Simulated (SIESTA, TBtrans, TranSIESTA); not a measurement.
# 4 layers of LiF(001) between Al(100) leads (relaxed at zero bias, lead layers held): electron transport

Which level of theory is enough for the transmission of 4 layers of LiF(001) between Al(100) leads (relaxed at zero bias, lead layers held)? The current runs along the third cell vector; the first and last atoms are layers of the leads.

Main program and level: SIESTA 5.4.2, TranSIESTA 5.4.2 and TBtrans 5.4.2; PBE, numerical atomic orbitals (DZP), PseudoDojo norm-conserving files converted to PSML; other levels are named step by step, in the first sound run; inputs show where later runs differ.

This is a report of a sequence of runs, with most program output left out.

## Step 1: Set-up

The cell holds 20 atoms: 12 Al, 4 F and 4 Li. Its edges and angles: a = 2.857 Å, b = 2.857 Å, c = 33.510 Å, α = 90.0°, β = 90.0°, γ = 90.0°. Regions: left electrode layer, 4 atoms (4 Al); scattering region, 12 atoms (4 Al, 4 F and 4 Li); right electrode layer, 4 atoms (4 Al). The structure's axis is c.

## Step 2: Relaxing the channel

The cell was put together by a script, and a conductance hangs on how the channel binds, so the channel relaxes first, in a cell of fixed length. The input lists the atoms that are held; the electrode layers are among them, since they must match the electrode run.

Contents of RELAX.fdf:

```
SystemLabel RELAX
NumberOfAtoms 20
NumberOfSpecies 3
%block ChemicalSpeciesLabel
  1 13 Al
  2 9 F
  3 3 Li
%endblock ChemicalSpeciesLabel
LatticeConstant 1.0 Ang
%block LatticeVectors
  2.856711 0.000000 0.000000
  0.000000 2.856711 0.000000
  0.000000 0.000000 33.510000
%endblock LatticeVectors
AtomicCoordinatesFormat Ang
%block AtomicCoordinatesAndAtomicSpecies
  0.000000 0.000000 1.010000 1
  1.428356 1.428356 3.030000 1
  0.000000 0.000000 5.050000 1
  1.428356 1.428356 7.070000 1
  0.000000 0.000000 9.090000 1
  1.428356 1.428356 11.110000 1
  1.428356 1.428356 13.710000 2
  0.000000 0.000000 13.710000 3
  0.000000 0.000000 15.740000 2
  1.428356 1.428356 15.740000 3
  1.428356 1.428356 17.770000 2
  0.000000 0.000000 17.770000 3
  0.000000 0.000000 19.800000 2
  1.428356 1.428356 19.800000 3
  0.000000 0.000000 22.400000 1
  1.428356 1.428356 24.420000 1
  0.000000 0.000000 26.440000 1
  1.428356 1.428356 28.460000 1
  0.000000 0.000000 30.480000 1
  1.428356 1.428356 32.500000 1
%endblock AtomicCoordinatesAndAtomicSpecies
XC.Functional GGA
XC.Authors PBE
PAO.BasisSize DZP
PAO.EnergyShift 0.01 Ry
PAO.SplitNorm 0.15
Mesh.Cutoff 250 Ry
ElectronicTemperature 800 K
Spin non-polarized
MaxSCFIterations 70
SCF.MustConverge true
SCF.DM.Tolerance 0.001
SCF.H.Tolerance 0.01 eV
SCF.Mixer.Method Pulay
SCF.Mixer.Weight 0.05
SCF.Mixer.History 10
WriteMullikenPop 1
PAO.Polarization.NonPerturbative true
%block kgrid.MonkhorstPack
  6 0 0 0.0
  0 6 0 0.0
  0 0 2 0.0
%endblock kgrid.MonkhorstPack
Diag.ParallelOverK true
MD.TypeOfRun Broyden
MD.Steps 16
MD.MaxForceTol 0.08 eV/Ang
MD.MaxDispl 0.15 Ang
Geometry.Must.Converge false
WriteForces true
WriteMDXmol true
%block Geometry.Constraints
  atom [1 -- 4]
  atom [17 -- 20]
%endblock Geometry.Constraints
```

On the command line:

```bash
OMP_NUM_THREADS=1 mpirun -n 4 siesta RELAX.fdf > relax.out
```

Wall time 3.6 min (4 MPI ranks of Arm Neoverse V1, shared host); peak memory 1.2 GiB.

The steps of the relaxation:

```
step  energy less that of the first step (eV)
   1                                   0.0000
   2                                  -0.0020
   3                                  -0.0088
   4                                  -0.0115
```

The atoms that moved most (Å):

| atom | dx | dy | dz | length |
| --- | --- | --- | --- | --- |
| F13 | 0.000 | 0.000 | -0.064 | 0.064 |
| F7 | 0.000 | 0.000 | 0.064 | 0.064 |
| Li14 | 0.000 | 0.000 | -0.048 | 0.048 |
| Li8 | 0.000 | 0.000 | 0.048 | 0.048 |
| Al16 | 0.000 | 0.000 | -0.031 | 0.031 |
| Al5 | 0.000 | 0.000 | 0.031 | 0.031 |
| Al15 | 0.000 | 0.000 | -0.025 | 0.025 |
| Al6 | 0.000 | 0.000 | 0.025 | 0.025 |

Final coordinates:

```xyz
20
Lattice="2.8567 0.0000 0.0000 0.0000 2.8567 0.0000 0.0000 0.0000 33.5100" Properties=species:S:1:pos:R:3 pbc="T T T"
Al    0.0000    0.0000    1.0100
Al    1.4284    1.4284    3.0300
Al    0.0000    0.0000    5.0500
Al    1.4284    1.4284    7.0700
Al    0.0000    0.0000    9.1213
Al    1.4284    1.4284   11.1345
F     1.4284    1.4284   13.7736
Li    0.0000    0.0000   13.7583
F     0.0000    0.0000   15.7455
Li    1.4284    1.4284   15.7488
F     1.4284    1.4284   17.7645
Li    0.0000    0.0000   17.7611
F     0.0000    0.0000   19.7364
Li    1.4284    1.4284   19.7517
Al    0.0000    0.0000   22.3754
Al    1.4284    1.4284   24.3886
Al    0.0000    0.0000   26.4400
Al    1.4284    1.4284   28.4600
Al    0.0000    0.0000   30.4800
Al    1.4284    1.4284   32.5000
```

Numbers from this step:

| Quantity | Value |
| --- | --- |
| free energy | -4234.0314 eV |
| Fermi energy | -5.392 eV |
| orbitals | 232 |
| largest force component on a free atom | 0.0733 eV/Å |
| geometry steps | 5 |

The path lists 4 of the run's 5 geometries; the energy of the last one is missing from the table. From the first geometry to the last the energy changes by -0.0210 eV.

## Step 3: One principal layer of the lead

This step: PBE, numerical atomic orbitals (DZP), PseudoDojo norm-conserving files converted to PSML; periodic bulk run (SIESTA 5.4.2).

System of this step: principal layer of the lead. It takes space group Fm-3m (No. 225, cubic). Conventional cell: a = 4.040 Å, b = 4.040 Å, c = 4.040 Å, α = 90.00°, β = 90.00°, γ = 90.00°. Al has 12 Al at 2.86 Å nearest.

First the electrode alone: a periodic run of one principal layer, saved for the self-energies. Its Fermi level is the reference for all that follows.

Contents of ELEC.fdf:

```
SystemLabel ELEC
NumberOfAtoms 4
NumberOfSpecies 3
%block ChemicalSpeciesLabel
  1 13 Al
  2 9 F
  3 3 Li
%endblock ChemicalSpeciesLabel
LatticeConstant 1.0 Ang
%block LatticeVectors
  2.856711 0.000000 0.000000
  0.000000 2.856711 0.000000
  0.000000 0.000000 8.080000
%endblock LatticeVectors
AtomicCoordinatesFormat Ang
%block AtomicCoordinatesAndAtomicSpecies
  0.000000 0.000000 1.010000 1
  1.428356 1.428356 3.030000 1
  0.000000 0.000000 5.050000 1
  1.428356 1.428356 7.070000 1
%endblock AtomicCoordinatesAndAtomicSpecies
XC.Functional GGA
XC.Authors PBE
PAO.BasisSize DZP
PAO.EnergyShift 0.01 Ry
PAO.SplitNorm 0.15
Mesh.Cutoff 300 Ry
ElectronicTemperature 300 K
Spin non-polarized
MaxSCFIterations 200
SCF.MustConverge true
SCF.DM.Tolerance 0.0001
SCF.H.Tolerance 0.001 eV
SCF.Mixer.Method Pulay
SCF.Mixer.Weight 0.05
SCF.Mixer.History 10
WriteMullikenPop 1
PAO.Polarization.NonPerturbative true
%block kgrid.MonkhorstPack
  10 0 0 0.0
  0 10 0 0.0
  0 0 12 0.0
%endblock kgrid.MonkhorstPack
Diag.ParallelOverK true
TS.HS.Save true
TS.DE.Save true
```

On the command line:

```bash
OMP_NUM_THREADS=1 mpirun -n 4 siesta ELEC.fdf > dzp.lead.out
```

Wall time 16 s (4 MPI ranks); peak memory 0.78 GiB.

This step gave:

* free energy: -251.5577 eV
* Fermi energy: -4.533 eV
* orbitals: 52
* largest coupling past the next principal layer: 0 eV

SIESTA lists orbital radii in bohr. The longest on the lead's atoms, 7.97 bohr, is 4.22 Å, so two such orbitals overlap up to 8.43 Å; the nearest atoms of layers two apart are 10.30 Å apart. The projectors of the pseudopotentials let the Hamiltonian reach a little farther than the overlap.

A principal layer may touch only the next one. The stored Hamiltonian has no element past the next layer.

## Step 4: Self-consistent junction, 0 V

This step: PBE, numerical atomic orbitals (DZP), PseudoDojo norm-conserving files converted to PSML; open system by non-equilibrium Green functions (TranSIESTA 5.4.2).

System of this step: 4 layers of LiF(001) between Al(100) leads as built, then relaxed. The cell holds 20 atoms: 12 Al, 4 F and 4 Li. Its edges and angles: a = 2.857 Å, b = 2.857 Å, c = 33.510 Å, α = 90.0°, β = 90.0°, γ = 90.0°. Regions: left electrode layer, 4 atoms (4 Al); scattering region, 12 atoms (4 Al, 4 F and 4 Li); right electrode layer, 4 atoms (4 Al). The structure's axis is c.

Now the junction itself. A periodic cycle gives a start, then the density is found from Green functions with open boundaries, summed on a complex contour that starts below the deepest valence shell.

Contents of DEV.fdf:

```
SystemLabel DEV
NumberOfAtoms 20
NumberOfSpecies 3
%block ChemicalSpeciesLabel
  1 13 Al
  2 9 F
  3 3 Li
%endblock ChemicalSpeciesLabel
LatticeConstant 1.0 Ang
%block LatticeVectors
  2.856711 0.000000 0.000000
  0.000000 2.856711 0.000000
  0.000000 0.000000 33.510000
%endblock LatticeVectors
AtomicCoordinatesFormat Ang
%block AtomicCoordinatesAndAtomicSpecies
  0.000000 0.000000 1.010000 1
  1.428356 1.428356 3.030000 1
  0.000000 0.000000 5.050000 1
  1.428356 1.428356 7.070000 1
  0.000000 0.000000 9.121324 1
  1.428356 1.428356 11.134534 1
  1.428356 1.428356 13.773553 2
  0.000000 0.000000 13.758310 3
  0.000000 0.000000 15.745532 2
  1.428356 1.428356 15.748844 3
  1.428356 1.428356 17.764474 2
  0.000000 0.000000 17.761150 3
  0.000000 0.000000 19.736446 2
  1.428355 1.428355 19.751687 3
  0.000000 0.000000 22.375445 1
  1.428356 1.428356 24.388643 1
  0.000000 0.000000 26.440000 1
  1.428356 1.428356 28.460000 1
  0.000000 0.000000 30.480000 1
  1.428356 1.428356 32.500000 1
%endblock AtomicCoordinatesAndAtomicSpecies
XC.Functional GGA
XC.Authors PBE
PAO.BasisSize DZP
PAO.EnergyShift 0.01 Ry
PAO.SplitNorm 0.15
Mesh.Cutoff 300 Ry
ElectronicTemperature 300 K
Spin non-polarized
MaxSCFIterations 200
SCF.MustConverge true
SCF.DM.Tolerance 0.002
SCF.H.Tolerance 0.03 eV
TS.SCF.DM.Tolerance 0.0001
TS.SCF.H.Tolerance 2.205e-04 Ry
SCF.Mixer.Method Pulay
SCF.Mixer.Weight 0.05
SCF.Mixer.History 10
WriteMullikenPop 1
PAO.Polarization.NonPerturbative true
%block kgrid.MonkhorstPack
  10 0 0 0.0
  0 10 0 0.0
  0 0 2 0.0
%endblock kgrid.MonkhorstPack
%block TS.Elecs
  Left
  Right
%endblock TS.Elecs
%block TS.Elec.Left
  HS ELEC.TSHS
  DM-init bulk
  chemical-potential Left
  semi-inf-direction -A3
  electrode-position 1
  bulk true
  Eta 0.0001 eV
  Out-of-core true
  tbt.Out-of-core false
%endblock TS.Elec.Left
%block TS.Elec.Right
  HS ELEC.TSHS
  DM-init bulk
  chemical-potential Right
  semi-inf-direction +A3
  electrode-position end -1
  bulk true
  Eta 0.0001 eV
  Out-of-core true
  tbt.Out-of-core false
%endblock TS.Elec.Right
%block TS.ChemPots
  Left
  Right
%endblock TS.ChemPots
%block TS.ChemPot.Left
  mu V/2
  contour.eq
    begin
      C-Left
      T-Left
    end
%endblock TS.ChemPot.Left
%block TS.Contour.C-Left
  part circle
  from -70.0 eV + V/2 to -10 kT + V/2
  points 40
  method g-legendre
%endblock TS.Contour.C-Left
%block TS.Contour.T-Left
  part tail
  from prev to inf
  points 10
  method g-fermi
%endblock TS.Contour.T-Left
%block TS.ChemPot.Right
  mu -V/2
  contour.eq
    begin
      C-Right
      T-Right
    end
%endblock TS.ChemPot.Right
%block TS.Contour.C-Right
  part circle
  from -70.0 eV - V/2 to -10 kT - V/2
  points 40
  method g-legendre
%endblock TS.Contour.C-Right
%block TS.Contour.T-Right
  part tail
  from prev to inf
  points 10
  method g-fermi
%endblock TS.Contour.T-Right
TS.Elecs.Neglect.Principal true
TS.Contours.Eq.Pole 2.5 eV
%block TS.Contours.nEq
  neq
%endblock TS.Contours.nEq
%block TS.Contour.nEq.neq
  part line
  from -|V|/2 - 5 kT to |V|/2 + 5 kT
  delta 0.02 eV
  method mid-rule
%endblock TS.Contour.nEq.neq
Diag.ParallelOverK true
SaveElectrostaticPotential true
DM.UseSaveDM true
SolutionMethod transiesta
TS.Voltage 0 eV
TS.SCF.dQ.Converge false
TS.Contours.nEq.Eta 0.005 eV
```

On the command line:

```bash
OMP_NUM_THREADS=1 mpirun -n 4 siesta DEV.fdf > dzp.scf0.out
```

Run time: 4.1 min. Hardware: 4 MPI ranks; peak memory 1.2 GiB.

This step gave:

```yaml
orbitals: 232
excess_charge_of_the_open_region: -4.40e-4 e
```

The open region is not held to a fixed charge; it ends 4.4e-4 electron under neutrality, which is small.

## Step 5: Transmission at zero bias

This step: PBE, numerical atomic orbitals (DZP), PseudoDojo norm-conserving files converted to PSML; open system by non-equilibrium Green functions (TBtrans 5.4.2).

With the Hamiltonian fixed, the transmission follows on an energy grid along the real axis; no further self-consistency is needed.

Contents of TBT.fdf:

```
TS.Voltage 0 eV
%block TBT.k
  18 0 0 0.0
  0 18 0 0.0
  0 0 1 0.0
%endblock TBT.k
%block TBT.Contour.line
  from -0.62 eV to 0.62 eV
  delta 0.04 eV
  method mid-rule
%endblock TBT.Contour.line
TBT.T.Bulk true
TBT.DOS.Gf true
TBT.T.Eig 0
TBT.Elecs.Eta 0.0001 eV
%include DEV.fdf
```

On the command line:

```bash
OMP_NUM_THREADS=1 mpirun -n 4 tbtrans TBT.fdf > dzp.tbt0.out
```

Elapsed: 31 s, on 4 MPI ranks; peak memory 0.2 GiB.

Numbers from this step:

```yaml
transmission_at_the_fermi_level: 2.16e-6
open_channels_of_the_lead: 1.682
conductance: 3.53e-6 G₀
conductance_per_area: 3.35e9 S/m²
```

One spin. Transmission against energy, zero at the Fermi level:

energy (eV), transmission and a bar:
```
   -0.600    0.00000 
   -0.560    0.00000 
   -0.480    0.00000 
   -0.440    0.00000 
   -0.360    0.00000 
   -0.320    0.00000 
   -0.240    0.00000 
   -0.200    0.00001 #####
   -0.160    0.00000 #
   -0.120    0.00001 #######
   -0.080    0.00000 
   -0.040    0.00000 #
    0.000    0.00000 
    0.040    0.00001 ###
    0.080    0.00000 
    0.160    0.00000 
    0.200    0.00000 
    0.240    0.00000 
    0.280    0.00005 ##############################
    0.320    0.00000 
    0.360    0.00000 
    0.440    0.00000 #
    0.480    0.00000 ##
    0.520    0.00003 ####################
    0.560    0.00001 ########
    0.600    0.00001 ######
```

At the mean Fermi level; k in fractions of b1, b2. Transmission by k, the first 40 of 164 rows:

```
      k1       k2    weight        t
 -0.4444        0  0.006173  1.16e-5
 -0.3889        0  0.006173  3.60e-8
 -0.3333        0  0.006173  6.52e-7
 -0.2778        0  0.006173  9.77e-7
 -0.2222        0  0.006173  7.55e-6
 -0.1667        0  0.006173  2.11e-6
 -0.1111        0  0.006173  9.94e-8
-0.05556        0  0.006173  4.30e-7
       0        0  0.003086  9.44e-7
     0.5        0  0.003086  6.83e-6
 -0.4444  0.05556  0.006173  1.02e-5
 -0.3889  0.05556  0.006173  5.34e-7
 -0.3333  0.05556  0.006173  6.28e-7
 -0.2778  0.05556  0.006173  9.77e-7
 -0.2222  0.05556  0.006173  6.10e-6
 -0.1667  0.05556  0.006173  2.48e-6
 -0.1111  0.05556  0.006173  3.07e-7
-0.05556  0.05556  0.006173  1.40e-7
       0  0.05556  0.006173  4.30e-7
 0.05556  0.05556  0.006173  1.40e-7
  0.1111  0.05556  0.006173  3.07e-7
  0.1667  0.05556  0.006173  2.48e-6
  0.2222  0.05556  0.006173  6.10e-6
  0.2778  0.05556  0.006173  9.77e-7
  0.3333  0.05556  0.006173  6.28e-7
  0.3889  0.05556  0.006173  5.34e-7
  0.4444  0.05556  0.006173  1.02e-5
     0.5  0.05556  0.006173  6.35e-6
 -0.4444   0.1111  0.006173  6.18e-6
 -0.3889   0.1111  0.006173  7.07e-6
 -0.3333   0.1111  0.006173  5.40e-7
 -0.2778   0.1111  0.006173  4.57e-7
 -0.2222   0.1111  0.006173  4.06e-6
 -0.1667   0.1111  0.006173  3.04e-6
 -0.1111   0.1111  0.006173  1.41e-6
-0.05556   0.1111  0.006173  3.07e-7
       0   0.1111  0.006173  9.94e-8
 0.05556   0.1111  0.006173  3.07e-7
  0.1111   0.1111  0.006173  1.41e-6
  0.1667   0.1111  0.006173  3.04e-6
```

Mulliken DOS an atom, one spin over height of the atomic layer and energy from the Fermi level.

Values in states/eV, 22 rows by 8 columns, each cell a mean:
```
0.182 0.233 0.010 0.001 0.001 0.010 0.233 0.183
0.193 0.268 0.013 0.001 0.001 0.013 0.268 0.193
0.165 0.211 0.008 0.001 0.001 0.008 0.211 0.165
0.156 0.186 0.006 0.001 0.001 0.006 0.186 0.156
0.158 0.184 0.006 0.001 0.001 0.006 0.184 0.158
0.195 0.242 0.011 0.001 0.001 0.011 0.242 0.195
0.204 0.257 0.013 0.001 0.001 0.012 0.257 0.204
0.168 0.192 0.006 0.001 0.001 0.006 0.192 0.168
0.163 0.184 0.006 0.001 0.001 0.006 0.184 0.163
0.165 0.184 0.006 0.001 0.001 0.006 0.184 0.165
0.174 0.196 0.008 0.001 0.001 0.008 0.196 0.174
0.175 0.205 0.009 0.001 0.001 0.009 0.205 0.175
0.158 0.178 0.007 0.001 0.001 0.007 0.178 0.158
0.154 0.183 0.008 0.001 0.001 0.008 0.183 0.154
0.166 0.206 0.010 0.001 0.001 0.010 0.207 0.166
0.142 0.167 0.006 0.001 0.001 0.006 0.167 0.142
0.138 0.163 0.006 0.001 0.001 0.006 0.163 0.138
0.154 0.174 0.006 0.001 0.001 0.006 0.174 0.154
0.136 0.165 0.006 0.001 0.001 0.006 0.165 0.136
0.132 0.162 0.006 0.001 0.001 0.006 0.162 0.132
0.135 0.164 0.006 0.001 0.001 0.006 0.164 0.135
0.135 0.166 0.007 0.001 0.001 0.007 0.166 0.135
```
Columns: height of the atomic layer (Å) from 9.12 to 24.4 (not evenly spaced); rows upwards: energy from the Fermi level (eV) from -0.6 to 0.6.

One spin. The open channels of the lead by energy, zero at the Fermi level:

```csv
energy (eV),open channels of the lead
-0.600,1.53
-0.560,1.53
-0.520,1.53
-0.480,1.52
-0.440,1.53
-0.400,1.56
-0.360,1.51
-0.320,1.51
-0.280,1.51
-0.240,1.53
-0.200,1.55
-0.160,1.56
-0.120,1.53
-0.080,1.66
-0.040,1.71
0.000,1.68
0.040,1.71
0.080,1.70
0.120,1.70
0.160,1.70
0.200,1.75
0.240,1.77
0.280,1.80
0.320,1.74
0.360,1.66
0.400,1.68
0.440,1.70
0.480,1.70
0.520,1.68
0.560,1.68
0.600,1.75
```

One spin; device region. Density of states, device against energy, zero at the Fermi level; read off at these points:

```
energy (eV)  density of states, device (states/eV)
     -0.600                                  0.634
     -0.560                                  0.630
     -0.520                                  0.621
     -0.480                                  0.614
     -0.440                                  0.621
     -0.400                                  0.638
     -0.360                                  0.704
     -0.320                                  0.623
     -0.280                                  0.634
     -0.240                                  0.650
     -0.200                                  0.829
     -0.160                                  0.716
     -0.120                                  0.706
     -0.080                                  0.693
     -0.040                                  0.801
      0.000                                  0.792
      0.040                                  0.767
      0.080                                  0.723
      0.120                                  0.723
      0.160                                  0.722
      0.200                                  0.752
      0.240                                  0.777
      0.280                                   1.29
      0.320                                  0.743
      0.360                                  0.707
      0.400                                  0.707
      0.440                                  0.716
      0.480                                  0.757
      0.520                                   1.04
      0.560                                  0.891
      0.600                                  0.870
```

The conductance is 3.5e-6 G0. That is a thermal mean; T at the Fermi level itself gives 2.2e-6 G0, and T(E) is not smooth near it. By hand: With G0 = 2e²/h = 77.48 µS, G = 3.5e-6 × 77.48 µS = 2.7e-4 µS, a resistance of 3.65 GΩ a cell. Per area that is a resistance of 298 Ω µm². The largest transmission lies at k = (-0.44, 0.00), 1.2e-5.

## Step 6: The junction at zero bias, case periodic cell

This step: PBE, numerical atomic orbitals (DZP), PseudoDojo norm-conserving files converted to PSML; periodic run of the junction (SIESTA 5.4.2).

Changed here: periodic cell. A periodic run needs no contour and no self-energies in its cycle; at zero bias it agrees with the open one where the leads screen well.

Edit DEV.fdf of step 4 so:

```diff
@@ -47,6 +47,4 @@
 SCF.MustConverge true
-SCF.DM.Tolerance 0.002
-SCF.H.Tolerance 0.03 eV
-TS.SCF.DM.Tolerance 0.0001
-TS.SCF.H.Tolerance 2.205e-04 Ry
+SCF.DM.Tolerance 0.0001
+SCF.H.Tolerance 0.001 eV
 SCF.Mixer.Method Pulay
@@ -145,5 +143,3 @@
 DM.UseSaveDM true
-SolutionMethod transiesta
-TS.Voltage 0 eV
-TS.SCF.dQ.Converge false
-TS.Contours.nEq.Eta 0.005 eV
+SolutionMethod diagon
+TS.HS.Save true
```

On the command line:

```bash
OMP_NUM_THREADS=1 mpirun -n 4 siesta DEV.fdf > periodic.scf0.out
```

It took 98 s on 4 MPI ranks; peak memory 1.2 GiB.

Counted from each run's Fermi level, the end layer's on-site energies lie 0.0057 eV from those of the bulk electrode, a small step on average.

[end of part 1 of 2]

[Logs are printed without paths, hosts, clocks, repeated set-up lines and the standing remarks that a program may print on its own settings, such as how far it seeks lower states.]

[Hosts, paths, dates, database ids (printed as entryN), source tags and the programs' standing remarks are cut or masked in the printed files.]
